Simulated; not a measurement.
# MoSeO (2H monolayer (Janus)): band edges against the vacuum level, part 2 of 2

How far do hybrids and GW move each band edge of MoSeO (2H monolayer (Janus)) on an absolute scale?

Density functionals and G0W0, plane waves, PAW, Coulomb interaction cut off across the vacuum. Known limits of the many-body steps: not at the basis limit; coarse mesh for a sheet; no spin-orbit coupling.

So far. Step 5 (PBE0, 6×6×1 mesh): The gap stands +1.27 eV against LDA. Step 6 (G0W0@LDA, 90 bands, 6×6×1 mesh): The gap on the mesh goes from 0.88 eV to 1.89 eV, a correction of +1.01 eV. Between the two edge states, bare exchange in place of the xc potential would open the gap by 6.01 eV, and correlation takes back 5.00 eV.

### 7. G0W0@LDA, 222 bands, 6×6×1 mesh

Level of this step: G0W0 on LDA, plane waves, PAW; PAW set soft_1.

Bands and screening cutoff are moved together, since each hides the error of the other.

input.yaml reads:

```yaml
crystal:
  lattice:
    - [3.0092173086, 0.0, 0.0]
    - [-1.5046086543, 2.6060586348, 0.0]
    - [0.0, 0.0, 28.9]
  atoms:
    - { symbol: Mo, position: [0.3333333333, 0.6666666667, 0.5115069025] }
    - { symbol: O, position: [0.6666666667, 0.3333333333, 0.5492521945] }
    - { symbol: Se, position: [0.6666666667, 0.3333333333, 0.4507478055] }
  periodic: [true, true, false]
kpoints:
  mp_grid: { grid: [6, 6, 1] }
hamiltonian:
  xc: lda
  pseudopotentials: { kind: paw, paw: { folder: soft_1 }, xc_functional: pbe }
scf:
  occupations: { method: fixed }
gw:
  n_empty_bands: 204
  ecut_chi: 54.0
  qp_bands: [v2, c2]
  qp_kpoints: band_edges
  screening: { model: contour_deformation }
```

The run is started by

```console
dft run input.yaml --threads 4 --pin off --max-ram 17510MiB --backend cpu --events-out ev --progress --plain --runs-dir out
```

Numbers of over 12 decimals in the logs are rounded to 6 here.

Log:

```text
[...]
Crystal: 3 atoms, lattice volume = 226.639 Å³
Basis set: ecut = 420 eV, 4309 PW (Γ)
Bands: 22, of which v1, the nominal top of the filled ones, is band 18 counted from 1 (17 counted from 0)
Symmetry: 6 space group operations
[...]
k-points: 7 of 36 (time reversal used)
[...]
1    20     -3.2940   -16.4337    -3.8095   -21.4028  0.7100    -2.0798    -2.1344  root
[...]
6    17     -8.5989   -22.4185     3.4981   -18.9880  0.6917    -8.5314    -8.5312  root
     6    18     -6.7435   -19.8383     0.9534   -19.2830  0.7219    -6.3486    -6.3453  root
     6    19     -4.6234   -16.1670    -3.7586   -21.0827  0.7166    -3.4186    -3.4663  root
     6    20     -3.1794   -14.6817    -4.1328   -19.9253  0.7139    -2.0254    -2.0686  root
[key lines of the parts left out:]
SCF converged after 11 iterations
Free energy (F): -10782.376968 eV
Fermi energy:    -5.503126 eV
```

It took 52 s on 4 threads of Arm Neoverse V1, shared host; peak memory 1.5 GiB.

This step gave:

```yaml
bands_summed: 222
plane_waves_in_the_screening_matrix: 197
g0w0_gap_on_the_mesh: 1.684 eV
k_of_the_valence_top: 0, 0, 0
k_of_the_conduction_bottom: 0.3333, 0.3333, 0
starting_gap_on_the_mesh: 0.8797 eV
least_direct_g0w0_gap_on_the_computed_points: 2.879 eV
```

Against the run with 6×6×1 mesh, 72 empty bands, screening to 27 eV, PAW set soft_1 files, the gap moves by −0.21 eV.

### 8. G0W0@LDA, 457 bands, 6×6×1 mesh

input.yaml: that of step 7 with these lines changed.

```diff
@@ -17,5 +17,6 @@
   occupations: { method: fixed }
+  convergence: { dr2_threshold: 1.0e-10 }
 gw:
-  n_empty_bands: 204
-  ecut_chi: 54.0
+  n_empty_bands: 439
+  ecut_chi: 90.0
   qp_bands: [v2, c2]
```

Log:

```text
[...]
Crystal: 3 atoms, lattice volume = 226.639 Å³
Basis set: ecut = 420 eV, 4309 PW (Γ)
Bands: 22, of which v1, the nominal top of the filled ones, is band 18 counted from 1 (17 counted from 0)
Symmetry: 6 space group operations
[...]
k-points: 7 of 36 (time reversal used)
[...]
1    20     -3.2937   -16.4338    -4.0412   -21.4029  0.7047    -2.3338    -2.3658  root
[...]
6    17     -8.5987   -22.4183     3.3058   -18.9879  0.6889    -8.7237    -8.7233  root
     6    18     -6.7433   -19.8382     0.7140   -19.2830  0.7180    -6.5850    -6.5844  root
     6    19     -4.6231   -16.1670    -3.9884   -21.0827  0.7107    -3.6677    -3.6957  root
     6    20     -3.1792   -14.6817    -4.3337   -19.9252  0.7095    -2.2414    -2.2694  root
[key lines of the parts left out:]
SCF converged after 15 iterations
Free energy (F): -10782.376968 eV
Fermi energy:    -5.502906 eV
```

Run time: 4.1 min. Hardware: 4 threads; peak memory 3.6 GiB; 16 min of CPU time.

This step gave:

```
bands summed                                 : 457
plane waves in the screening matrix          : 447
G0W0 gap on the mesh                         : 1.655 eV
k of the valence top                         : 0, 0, 0
k of the conduction bottom                   : 0.3333, 0.3333, 0
starting gap on the mesh                     : 0.8798 eV
least direct G0W0 gap on the computed points : 2.865 eV
```

Against the run with 6×6×1 mesh, 204 empty bands, screening to 54 eV, PAW set soft_1 files, the gap moves by −0.03 eV.

### 9. G0W0@LDA, 825 bands, 6×6×1 mesh

input.yaml: that of step 8 with these lines changed.

```diff
@@ -17,6 +17,5 @@
   occupations: { method: fixed }
-  convergence: { dr2_threshold: 1.0e-10 }
 gw:
-  n_empty_bands: 439
-  ecut_chi: 90.0
+  n_empty_bands: 807
+  ecut_chi: 135.0
   qp_bands: [v2, c2]
```

Log:

```text
[...]
Crystal: 3 atoms, lattice volume = 226.639 Å³
Basis set: ecut = 420 eV, 4309 PW (Γ)
Bands: 22, of which v1, the nominal top of the filled ones, is band 18 counted from 1 (17 counted from 0)
Symmetry: 6 space group operations
[...]
k-points: 7 of 36 (time reversal used)
[...]
1    20     -3.2940   -16.4337    -4.2034   -21.4028  0.7017    -2.5070    -2.5283  root
[...]
6    17     -8.5989   -22.4185     3.1436   -18.9880  0.6879    -8.8878    -8.8858  root
     6    18     -6.7435   -19.8383     0.5601   -19.2830  0.7159    -6.7387    -6.7387  root
     6    19     -4.6234   -16.1670    -4.1313   -21.0827  0.7068    -3.8179    -3.8390  root
     6    20     -3.1794   -14.6817    -4.4710   -19.9253  0.7077    -2.3868    -2.4069  root
[key lines of the parts left out:]
SCF converged after 11 iterations
Free energy (F): -10782.376968 eV
Fermi energy:    -5.503126 eV
```

It took 18 min on 4 threads; peak memory 7.8 GiB; 68 min of CPU time.

This step gave:

- bands summed: 825
- plane waves in the screening matrix: 793
- G0W0 gap on the mesh: 1.676 eV
- k of the valence top: 0, 0, 0
- k of the conduction bottom: 0.3333, 0.3333, 0
- starting gap on the mesh: 0.8797 eV
- least direct G0W0 gap on the computed points: 2.878 eV

Against the run with 6×6×1 mesh, 439 empty bands, screening to 90 eV, PAW set soft_1 files, the gap moves by +0.02 eV.

### 10. Edges on one scale

Energies in eV below the vacuum level of the top face. Times are wall times on 4 threads of Arm Neoverse V1, shared host, good to a factor of about two.

```csv
level,mesh,ionisation potential,electron affinity,difference,time
LDA,9×9×1,6.66,5.78,0.88,5.1 s
r2SCAN,9×9×1,6.58,5.58,1.00,7.9 s
HSE06,6×6×1,7.01,5.55,1.46,55 s
PBE0,6×6×1,7.38,5.23,2.14,52 s
"G0W0@LDA, 90 bands",6×6×1,6.10,4.21,1.89,15 s
"G0W0@LDA, 222 bands",6×6×1,6.30,4.62,1.68,52 s
"G0W0@LDA, 457 bands",6×6×1,6.50,4.85,1.65,4.1 min
"G0W0@LDA, 825 bands",6×6×1,6.67,4.99,1.68,18 min
```

### 11. Summary of results

```json
{"LDA": "IP 6.66 eV, EA 5.78 eV", "r2SCAN": "IP 6.58 eV, EA 5.58 eV", "HSE06": "IP 7.01 eV, EA 5.55 eV", "PBE0": "IP 7.38 eV, EA 5.23 eV", "G0W0@LDA, 825 bands (short of the band limit)": "IP 6.67 eV, EA 4.99 eV", "estimated G0W0 limit": "IP 6.87 eV, EA 5.17 eV", "known limits": "not at the basis limit; coarse mesh for a sheet; no spin-orbit coupling"}
```

In words: From 90 to 825 bands the ionisation potential grows by +0.57 eV while the gap changes by −0.21 eV. A line in one over the bands estimates limits of 6.87 eV and 5.17 eV; the pair below gives 6.69 eV for the first, so the estimate is still climbing and is likely low. Against LDA, G0W0 at that limit moves the valence edge by −0.21 eV and the conduction edge by +0.61 eV. The sheet has a dipole: the vacuum levels of its two faces differ (by 2.31 eV in one of the runs), so the bottom face's values shift. Absolute G0W0 levels, the valence edge above all, usually converge more slowly with bands than the gap, and all values hold for this one mesh. The mesh in the plane is coarse for a sheet; gap and any exciton binding can still move on denser ones. The many-body steps are scalar-relativistic: spin-orbit coupling is not in them.

[Paths, hosts, dates, memory and timing lines, banners, echoed tables and standing remarks are left out of the program output.]

[Logs are printed without paths, hosts, clocks, repeated set-up lines and the standing remarks that a program may print on its own settings, such as how far it seeks lower states.]

[Runs of the session that timed out or met a known fault of the program may be left out.]

[Cells called generated may have been cut or substituted from an entry of the Crystallography Open Database or the Materials Project.]

[Hosts, paths, dates, database ids (printed as entryN), source tags and the programs' standing remarks are cut or masked in the printed files.]
